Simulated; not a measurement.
**(BP)2(GaN)1 [001] superlattice, started as zinc blende: from the cell to its phonons**

It takes space group Imm2 (No. 44, orthorhombic). The conventional cell has a = 3.102 Å, b = 3.205 Å, c = 13.749 Å, α = 90.00°, β = 90.00°, γ = 90.00°. B has 2 N at 1.75 Å and 2 P at 1.95 Å nearest. Nearest to B lie 4 P at 1.93 Å. Nearest to Ga lie 2 N at 1.94 Å and 2 P at 2.26 Å. Nearest to N lie 2 B at 1.75 Å and 2 Ga at 1.94 Å. Nearest to P lie 4 B at 1.93 to 1.95 Å. Nearest to P lie 2 B at 1.93 Å and 2 Ga at 2.26 Å. Farther neighbours and most contacts between anions are not listed.

```xyz
6
Lattice="2.2664 2.2664 0.0000 -2.1931 2.1931 0.0000 2.2298 0.0366 6.8744" Properties=species:S:1:pos:R:3 pbc="T T T"
B     0.0000    0.0000   -0.0875
B     0.0366    2.2298    2.1632
Ga    2.2664    2.2664    4.8814
N     1.1332    1.1332    5.9738
P     1.1332    1.1332    1.0203
P     1.1698    3.3630    3.2348
```

```yaml
method: DFT LDA, scalar-relativistic, plane waves, PAW
program: unnamed code
settings_of_one_run: cutoff 420 eV, 12×12×12 k-mesh, Methfessel-Paxton occupations, smearing width 0.2 eV
cost: 4 runs, 5.6 min in all on 8 threads of Arm Neoverse V2, shared host (the runs of this entry)
notes: The structure was built from a prototype and need not be the compound’s stable phase. The program’s warnings: symmetry narrowed by fft grid. With no gap, or one that is small against the smearing, the frequencies hang on the k mesh and the smearing, most of all near Kohn anomalies. The starting cell was built on a prototype and not taken from a measurement, so the phase need not exist. These are harmonic frequencies at zero temperature: anharmonic shifts, linewidths and thermal expansion are left out.
space_group_after_relaxation_within_0p01_a: Imm2
volume_per_atom: 11.4 Å³
electronic_character: no gap on this mesh
highest_optical_mode_at_the_zone_centre_no_lo_to_term: 823 cm⁻¹
lowest_optical_zone_centre_mode: -118 cm⁻¹
imaginary_modes_at_gamma_the_only_wavevector_solved: yes
```

A zone-centre mode is imaginary (117.8i cm⁻¹), so this structure is not a minimum of the energy. The optical modes at Γ span -118 to 823 cm⁻¹ (negative means imaginary).

[Logs are printed without paths, hosts, clocks, repeated set-up lines and the standing remarks that a program may print on its own settings, such as how far it seeks lower states.]

[Hosts, paths, dates, database ids (printed as entryN), source tags and the programs' standing remarks are cut or masked in the printed files.]
